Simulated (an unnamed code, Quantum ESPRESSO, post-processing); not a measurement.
# Charging Pb(111), 5 layers, part 4 of 6

How does the Fermi level of Pb(111), 5 layers move as charge is added against a counter-electrode?

Quantum ESPRESSO 7.5; plane-wave DFT, PBEsol, GBRV ultrasoft pseudopotentials; geometry by the unnamed code with PAW datasets.

So far. Step 7 (SCF with pw.x: charge 0.0318 e): The electrode's potential over the Fermi level goes from 5.200 to 6.618 eV, the far face's from 3.783 to 3.776 eV.

## Step 8: SCF with pw.x: charge 0.0637 e

The input, q5.in:

```
&control
  prefix = 'q5'
  outdir = './out'
  pseudo_dir = './pseudo'
  calculation = 'scf'
  tprnfor = .true.
/
&system
  ibrav = 0
  nat = 5
  ntyp = 1
  ecutwfc = 40
  ecutrho = 200
  occupations = 'smearing'
  smearing = 'mv'
  degauss = 0.02
  assume_isolated = 'esm'
  esm_bc = 'bc3'
  tot_charge = 0.0637
/
&electrons
  conv_thr = 1e-08
  mixing_beta = 0.4
  electron_maxstep = 120
  mixing_mode = 'local-TF'
  startingpot = 'file'
/
ATOMIC_SPECIES
  Pb  207.2000  pb_pbesol_v1.uspp.F.UPF
CELL_PARAMETERS angstrom
  3.50017856689006 0.00000000002887 0.00000000000000
  1.75008928342003 3.03124355672304 0.00000000000000
  0.00000000000000 0.00000000000000 26.43153533000000
ATOMIC_POSITIONS crystal
  Pb  0.666666666667 0.666666666667 -0.200258185004
  Pb  0.000000000000 0.000000000000 -0.092134165904
  Pb  0.333333333333 0.333333333333 0.015989853296
  Pb  0.666666666667 0.666666666667 0.130911164946
  Pb  0.000000000000 -0.000000000000 0.238091779894
K_POINTS automatic
  12 12 1 0 0 0
```

Run with:

```console
> cp -r out/q4.save out/q5.save
> OMP_NUM_THREADS=1 mpirun -n 4 pw.x -nk 4 -in q5.in > q5.out
```

The log of the run:

```text
[banner, memory and clock lines left out]
Program PWSCF v.7.5 starts
[...]
Message from routine setup:
[...]
number of electrons       =        69.94
     number of Kohn-Sham states=           42
     kinetic-energy cutoff     =      40.0000  Ry
     charge density cutoff     =     200.0000  Ry
[...]
number of k points=    19  Marzari-Vanderbilt smearing, width (Ry)=  0.0200
[...]
Dense  grid:    90351 G-vectors     FFT dimensions: (  30,  30, 225)
[...]
The initial density is read from file :
[...]
negative rho (up, down):  9.135E-02 0.000E+00
     Starting wfcs are   45 randomized atomic wfcs
[...]
negative rho (up, down):  9.163E-02 0.000E+00
[...]
estimated scf accuracy    <       5.73526192 Ry
[...]
negative rho (up, down):  9.382E-02 0.000E+00
[...]
estimated scf accuracy    <       2.37883033 Ry
[...]
negative rho (up, down):  9.153E-02 0.000E+00
[...]
estimated scf accuracy    <       0.07434491 Ry
[...]
negative rho (up, down):  8.891E-02 0.000E+00
[...]
estimated scf accuracy    <       0.11895877 Ry
[...]
negative rho (up, down):  8.808E-02 0.000E+00
[...]
estimated scf accuracy    <       0.01591525 Ry
[...]
negative rho (up, down):  8.805E-02 0.000E+00
[...]
estimated scf accuracy    <       0.00631560 Ry
[...]
negative rho (up, down):  8.795E-02 0.000E+00
[...]
estimated scf accuracy    <       0.00441806 Ry
[...]
negative rho (up, down):  8.868E-02 0.000E+00
[...]
estimated scf accuracy    <       0.00424755 Ry
[...]
negative rho (up, down):  8.807E-02 0.000E+00
[...]
estimated scf accuracy    <       0.01365583 Ry
[...]
negative rho (up, down):  8.825E-02 0.000E+00
[...]
estimated scf accuracy    <       0.00712691 Ry
[...]
negative rho (up, down):  8.816E-02 0.000E+00
[...]
estimated scf accuracy    <       0.00190336 Ry
[...]
negative rho (up, down):  8.868E-02 0.000E+00
[...]
estimated scf accuracy    <       0.00042737 Ry
[...]
negative rho (up, down):  8.887E-02 0.000E+00
[...]
estimated scf accuracy    <       0.00008825 Ry
[...]
negative rho (up, down):  8.879E-02 0.000E+00
[...]
estimated scf accuracy    <       0.00009106 Ry
[...]
negative rho (up, down):  9.175E-02 0.000E+00
[...]
estimated scf accuracy    <       0.00012584 Ry
[...]
negative rho (up, down):  9.136E-02 0.000E+00
[...]
estimated scf accuracy    <       0.00014098 Ry
[...]
negative rho (up, down):  9.139E-02 0.000E+00
[...]
estimated scf accuracy    <       0.00008773 Ry
[...]
negative rho (up, down):  9.129E-02 0.000E+00
[...]
estimated scf accuracy    <       0.00007941 Ry
[...]
negative rho (up, down):  9.127E-02 0.000E+00
[...]
estimated scf accuracy    <       0.00003664 Ry
[...]
negative rho (up, down):  9.123E-02 0.000E+00
[...]
estimated scf accuracy    <       0.00001067 Ry
[...]
negative rho (up, down):  9.123E-02 0.000E+00
[...]
estimated scf accuracy    <       0.00000615 Ry
[...]
negative rho (up, down):  9.116E-02 0.000E+00
[...]
estimated scf accuracy    <       0.00000564 Ry
[...]
negative rho (up, down):  9.132E-02 0.000E+00
[...]
estimated scf accuracy    <       0.00000563 Ry
[...]
negative rho (up, down):  9.144E-02 0.000E+00
[...]
estimated scf accuracy    <       0.00000773 Ry
[...]
negative rho (up, down):  9.141E-02 0.000E+00
[...]
estimated scf accuracy    <       0.00000505 Ry
[...]
negative rho (up, down):  9.148E-02 0.000E+00
[...]
estimated scf accuracy    <       0.00000612 Ry
[...]
negative rho (up, down):  9.148E-02 0.000E+00
[...]
estimated scf accuracy    <       0.00000622 Ry
[...]
negative rho (up, down):  9.151E-02 0.000E+00
[...]
estimated scf accuracy    <       0.00000569 Ry
[...]
negative rho (up, down):  9.148E-02 0.000E+00
[...]
estimated scf accuracy    <       0.00000058 Ry
[...]
negative rho (up, down):  9.148E-02 0.000E+00
[...]
estimated scf accuracy    <       0.00000069 Ry
[...]
negative rho (up, down):  9.152E-02 0.000E+00
[...]
estimated scf accuracy    <       0.00000041 Ry
[...]
negative rho (up, down):  9.148E-02 0.000E+00
[...]
estimated scf accuracy    <       0.00000008 Ry
[...]
negative rho (up, down):  9.150E-02 0.000E+00
[...]
estimated scf accuracy    <       0.00000018 Ry
[...]
negative rho (up, down):  9.151E-02 0.000E+00
[...]
estimated scf accuracy    <       0.00000008 Ry
[...]
negative rho (up, down):  9.149E-02 0.000E+00
[...]
the Fermi energy is    -9.5166 ev
!    total energy              =    -819.37410639 Ry
     estimated scf accuracy    <          9.4E-09 Ry
     smearing contrib. (-TS)   =      -0.00111032 Ry
     internal energy E=F+TS    =    -819.37299608 Ry
[...]
one-electron contribution =  -63641.36986605 Ry
     hartree contribution      =   31821.01827402 Ry
     xc contribution           =    -315.09478945 Ry
     ewald contribution        =   31316.07338540 Ry
     convergence has been achieved in  35 iterations
     negative rho (up, down):  9.149E-02 0.000E+00
[...]
Total force =     0.014707     Total SCF correction =     0.000738
[...]
```

This step gave:

```
Fermi energy                                                   : -9.517 eV
vacuum line at the lower end of the cell, over the Fermi level : 3.752 eV
slope of the potential above                                   : 1.085 eV/Å
vacuum line at the upper end of the cell, over the Fermi level : 9.516 eV
```

The electrode's potential over the Fermi level goes from 6.618 to 9.516 eV, the far face's from 3.776 to 3.752 eV.

Gauss's law asks for a slope of 180.95 q/A = 1.086 eV/Å in the gap; the run gives 1.085.

Each curve counts from the Fermi level of its own run.

The potential energy (potential at -0.0318 e) oscillates, so the rows of the table below give means over windows of 2.94 Å about each position, cut where the curve ends. Its maxima inside the range that stand out by 2 % of the span (Å: eV): -3.9: 1.35, -1.1: 1.27, 2.0: 1.85, 4.8: 1.22, 8.6: 3.34. Its minima: -5.3: -16.1, -2.5: -16.1, 0.5: -16.1, 3.4: -16.1, 6.3: -16.0.

The runs together. Potential energy against z; means over each step:

```tsv
z (Å)	potential at -0.0318 e (eV)	potential at -0.0159 e (eV)	potential at 0 e (eV)	potential at 0.0159 e (eV)	potential at 0.0318 e (eV)	potential at 0.0637 e (eV)
-11.69	3.83	3.81	3.79	3.78	3.78	3.75
-8.75	3.77	3.75	3.74	3.73	3.72	3.70
-5.81	-5.69	-5.70	-5.70	-5.71	-5.71	-5.71
-2.87	-6.28	-6.29	-6.29	-6.29	-6.29	-6.29
0.07	-6.29	-6.30	-6.30	-6.31	-6.31	-6.31
3.01	-6.08	-6.08	-6.08	-6.08	-6.08	-6.08
5.95	-6.28	-6.29	-6.29	-6.30	-6.30	-6.31
8.89	2.91	3.13	3.37	3.63	3.91	4.51
11.83	1.92	2.84	3.81	4.80	5.83	7.93
```

## Step 9: Potential against charge, and the capacitance

This step gave:

| Property | Result |
| --- | --- |
| mean capacitance (straight-line fit) | 1.717 μF/cm² |
| effective gap ε₀/C | 5.157 Å |

Electrode's potential less the Fermi level against charge of the slab:

```tsv
charge of the slab (1e13 e/cm²)	electrode's potential less the Fermi level (eV)
-3.00	1.13
-1.50	2.45
0.00	3.81
1.50	5.20
3.00	6.62
6.00	9.52
```

Differential capacitance against charge of the slab:

```tsv
charge of the slab (1e13 e/cm²)	differential capacitance (μF/cm²)
-2.25	1.83
-0.75	1.76
0.75	1.72
2.25	1.69
4.50	1.66
```

## Step 10: Ground state: constant Fermi level -6.0 eV

GC-SCF turns the question round: the Fermi level is set (gcscf_mu, against the electrode) and the charge is found.

mu0.in, as its differences from the input of step 8:

```diff
@@ -1,3 +1,3 @@
 &control
-  prefix = 'q5'
+  prefix = 'mu0'
   outdir = './out'
@@ -18,10 +18,14 @@
   esm_bc = 'bc3'
-  tot_charge = 0.0637
+  lgcscf = .true.
+  gcscf_mu = -6.0
+  gcscf_conv_thr = 0.001
 /
 &electrons
-  conv_thr = 1e-08
-  mixing_beta = 0.4
-  electron_maxstep = 120
-  mixing_mode = 'local-TF'
-  startingpot = 'file'
+  conv_thr = 1e-09
+  mixing_beta = 0.2
+  electron_maxstep = 160
+  mixing_mode = 'TF'
+  diagonalization = 'rmm-davidson'
+  diago_rmm_conv = .false.
+  diago_full_acc = .true.
 /
```

Run with:

```console
> OMP_NUM_THREADS=1 mpirun -n 4 pw.x -nk 4 -in mu0.in > mu0.out
```

The log of the run:

```text
[banner, memory and clock lines left out]
Program PWSCF v.7.5 starts
[citation notice left out]

[...]
Message from routine iosys:
[...]
Message from routine setup:
[...]
bravais-lattice index     =            0
     lattice parameter (alat)  =       6.6144  a.u.
     unit-cell volume          =    1892.4745 (a.u.)^3
     number of atoms/cell      =            5
     number of atomic types    =            1
     number of electrons       =        70.00
     number of Kohn-Sham states=           42
     kinetic-energy cutoff     =      40.0000  Ry
     charge density cutoff     =     200.0000  Ry
     scf convergence threshold =      1.0E-09
     mixing beta               =       0.2000
     number of iterations used =            8  TF        mixing
     Exchange-correlation= SLA  PW   PSX  PSC
                           (   1   4  10   8   0   0   0)

     Effective Screening Medium Method
     Boundary Conditions: Vacuum-Slab-Metal
     total charge in unit cell        =   0.0000
     grid points for fit at edges     =        4

     >>>>> Grand-Canonical SCF is activated <<<<<
     Initial Total Charge  =     0.000000 e
     Target Fermi Energy   =    -6.000000 eV
     Thr. of Fermi Energy  =     0.001000 eV
     Wave-shift of Kerker  =     0.400000 bohr^-1
     Wave-shift of Hartree =     1.500000 bohr^-1
     Mixing Rate of Fermi  =     0.050000

[...]
PseudoPot. # 1 for Pb read from file:
     ./pseudo/pb_pbesol_v1.uspp.F.UPF
     Pseudo is Ultrasoft + core correction, Zval = 14.0
     Generated by new atomic code, or converted to UPF format
     Using radial grid of  899 points,  6 beta functions with:
                l(1) =   0
                l(2) =   0
                l(3) =   1
                l(4) =   1
                l(5) =   2
                l(6) =   2
     Q(r) pseudized with  6 coefficients,  rinner =    1.000   1.000   1.000
                                                       1.000   1.000

     atomic species   valence    mass     pseudopotential
     Pb               14.00   207.20000     Pb( 1.00)

      6 Sym. Ops. (no inversion) found

[...]
number of k points=    19  Marzari-Vanderbilt smearing, width (Ry)=  0.0200
[...]
Dense  grid:    90351 G-vectors     FFT dimensions: (  30,  30, 225)

     Smooth grid:    64515 G-vectors     FFT dimensions: (  27,  27, 216)

     Check: negative core charge=   -0.000007

     Initial potential from superposition of free atoms

     starting charge      69.9894, renormalised to      70.0000

     negative rho (up, down):  8.910E-02 0.000E+00
     Starting wfcs are   45 randomized atomic wfcs

     Self-consistent Calculation

     iteration #  1     ecut=    40.00 Ry     beta= 0.20
     Davidson diagonalization with overlap
     ethr =  1.00E-05,  avg # of iterations = 47.6

     negative rho (up, down):  8.858E-02 0.000E+00

     total energy              =    -819.41982130 Ry
     estimated scf accuracy    <       0.00712957 Ry

     total charge of GC-SCF    =       0.00364612 e
     the Fermi energy          =      -4.89993720 eV
                        (error :       1.10006280 eV)

     iteration #  2     ecut=    40.00 Ry     beta= 0.20
[...]
negative rho (up, down):  8.812E-02 0.000E+00

[...]
total energy              =    -819.41132690 Ry
     estimated scf accuracy    <       0.00582690 Ry

     total charge of GC-SCF    =       0.00630843 e
     the Fermi energy          =      -5.39136001 eV
                        (error :       0.60863999 eV)

     iteration #  3     ecut=    40.00 Ry     beta= 0.20
     RMM-DIIS diagonalization
[...]
negative rho (up, down):  8.714E-02 0.000E+00

[...]
total energy              =    -819.40571802 Ry
     estimated scf accuracy    <       0.00327371 Ry

     total charge of GC-SCF    =       0.01524914 e
     the Fermi energy          =      -5.34693369 eV
                        (error :       0.65306631 eV)

     iteration #  4     ecut=    40.00 Ry     beta= 0.20
     RMM-DIIS diagonalization
[...]
negative rho (up, down):  8.823E-02 0.000E+00

[...]
total energy              =    -819.40771804 Ry
     estimated scf accuracy    <       0.00075752 Ry

     total charge of GC-SCF    =       0.01253455 e
     the Fermi energy          =      -6.11515801 eV
                        (error :       0.11515801 eV)

     iteration #  5     ecut=    40.00 Ry     beta= 0.20
[...]
negative rho (up, down):  8.884E-02 0.000E+00

[...]
total energy              =    -819.40890977 Ry
     estimated scf accuracy    <       0.00038403 Ry

     total charge of GC-SCF    =       0.01538807 e
     the Fermi energy          =      -5.72381731 eV
                        (error :       0.27618269 eV)

     iteration #  6     ecut=    40.00 Ry     beta= 0.20
     RMM-DIIS diagonalization
     c_bands:  1 eigenvalues not converged
[...]
negative rho (up, down):  8.903E-02 0.000E+00

[...]
total energy              =    -819.41004573 Ry
     estimated scf accuracy    <       0.00015657 Ry

     total charge of GC-SCF    =       0.01672765 e
     the Fermi energy          =      -5.93133436 eV
                        (error :       0.06866564 eV)

[...]
iteration # 25     ecut=    40.00 Ry     beta= 0.20
[...]
negative rho (up, down):  9.133E-02 0.000E+00

[...]
total energy              =    -819.41038579 Ry
     estimated scf accuracy    <          4.7E-09 Ry

     total charge of GC-SCF    =       0.02489177 e
     the Fermi energy          =      -6.00016240 eV
                        (error :       0.00016240 eV)

     iteration # 26     ecut=    40.00 Ry     beta= 0.20
     RMM-DIIS diagonalization
     c_bands:  2 eigenvalues not converged
     c_bands:  1 eigenvalues not converged
[...]
negative rho (up, down):  9.135E-02 0.000E+00

[...]
total energy              =    -819.40901968 Ry
     estimated scf accuracy    <          3.5E-09 Ry

     total charge of GC-SCF    =       0.02490046 e
     the Fermi energy          =      -6.00021316 eV
                        (error :       0.00021316 eV)

     iteration # 27     ecut=    40.00 Ry     beta= 0.20
     RMM-DIIS diagonalization
     c_bands:  2 eigenvalues not converged
     c_bands:  1 eigenvalues not converged
[...]
negative rho (up, down):  9.136E-02 0.000E+00

[...]
total energy              =    -819.40812695 Ry
     estimated scf accuracy    <          2.0E-09 Ry

     total charge of GC-SCF    =       0.02490219 e
     the Fermi energy          =      -6.00010483 eV
                        (error :       0.00010483 eV)

     iteration # 28     ecut=    40.00 Ry     beta= 0.20
     RMM-DIIS diagonalization
     c_bands:  2 eigenvalues not converged
     c_bands:  1 eigenvalues not converged
[...]
negative rho (up, down):  9.137E-02 0.000E+00

[...]
End of self-consistent calculation

          k = 0.0000 0.0000 0.0000 (  8153 PWs)   bands (ev):

   -23.1114 -23.1039 -23.0989 -23.0632 -23.0632 -23.0491 -23.0491 -23.0344
   -23.0344 -23.0272 -23.0126 -23.0126 -23.0110 -22.9957 -22.9957 -22.9225
   -22.9225 -22.9125 -22.9125 -22.9080 -22.9080 -22.8127 -22.8127 -22.7821
   -22.7821 -17.5579 -17.1833 -16.4473 -15.4440 -14.6742  -9.6578  -8.2582
    -6.2780  -4.1242  -2.6459  -2.0228  -0.7803  -0.6800  -0.2668  -0.2668
     0.0203   0.0203

          k =-0.0000 0.0962 0.0000 (  8153 PWs)   bands (ev):

   -23.1041 -23.0951 -23.0945 -23.0656 -23.0543 -23.0479 -23.0397 -23.0335
   -23.0216 -23.0189 -23.0122 -23.0032 -23.0014 -22.9921 -22.9842 -22.9314
   -22.9254 -22.9211 -22.9161 -22.9063 -22.9010 -22.8210 -22.8128 -22.7926
   -22.7817 -17.4397 -17.0657 -16.3330 -15.3374 -14.5773  -9.5250  -8.1406
    -6.1862  -4.0619  -2.5610  -1.9538  -1.5998  -1.2662  -0.8709  -0.7561
    -0.6744  -0.4688

[...]
the Fermi energy is    -6.0001 ev

!    total energy              =    -819.40719936 Ry
     estimated scf accuracy    <          8.6E-10 Ry

!    total charge of GC-SCF    =       0.02488161 e
     smearing contrib. (-TS)   =      -0.00112973 Ry
     internal energy E=F+TS    =    -819.40606964 Ry

     The total energy is F=E-TS. E is the sum of the following terms:
     one-electron contribution =  -63659.50369416 Ry
     hartree contribution      =   31839.14575265 Ry
     xc contribution           =    -315.11054094 Ry
     ewald contribution        =   31316.07338540 Ry
     pot.stat. contrib. (-muN) =      -0.01097259 Ry

     convergence has been achieved in  28 iterations

     negative rho (up, down):  9.137E-02 0.000E+00

     Forces acting on atoms (cartesian axes, Ry/au):

     atom    1 type  1   force =     0.00000000    0.00000000    0.00921435
     atom    2 type  1   force =     0.00000000    0.00000000   -0.00717103
     atom    3 type  1   force =     0.00000000    0.00000000    0.00516402
     atom    4 type  1   force =     0.00000000    0.00000000    0.00075898
     atom    5 type  1   force =     0.00000000    0.00000000   -0.00739348

     Total force =     0.014773     Total SCF correction =     0.000631

[...]
```

Hardware: 4 MPI ranks.

Read from the output:

```
Fermi energy                                                   : -6.000 eV
charge found by GC-SCF                                         : 0.02488 e
vacuum line at the lower end of the cell, over the Fermi level : 3.787 eV
slope of the potential above                                   : 0.4240 eV/Å
vacuum line at the upper end of the cell, over the Fermi level : 6.000 eV
```

The potential energy, planar mean oscillates, so the rows of the table below give means over windows of 2.82 Å about each position, cut where the curve ends. Its maxima inside the range that stand out by 2 % of the span (Å: eV): -3.9: 1.35, -1.1: 1.27, 2.0: 1.85, 4.8: 1.21. Its minima: -5.3: -16.1, -2.5: -16.1, 0.5: -16.1, 3.4: -16.0, 6.3: -16.0.

Electrostatic potential energy of an electron; zero at the Fermi level. The potential energy, planar mean by z; means over each step:

```tsv
z (Å)	potential energy, planar mean (eV)
-11.75	3.79
-8.93	3.75
-6.11	-5.06
-3.29	-6.41
-0.47	-6.46
2.35	-5.42
5.17	-6.52
7.99	0.605
10.81	4.98
```

Gauss's law asks for a slope of 180.95 q/A = 0.424 eV/Å in the gap; the run gives 0.424.

(Part 4 of 6 ends here.)

[Logs are printed without paths, hosts, clocks, repeated set-up lines and the standing remarks that a program may print on its own settings, such as how far it seeks lower states.]

[Hosts, paths, dates, database ids (printed as entryN), source tags and the programs' standing remarks are cut or masked in the printed files.]

[Maps of the electrostatic potential energy from the unnamed code leave out the sawtooth potential of an applied field or a dipole correction, so their vacuum need not be flat; planar profiles and work functions include it.]
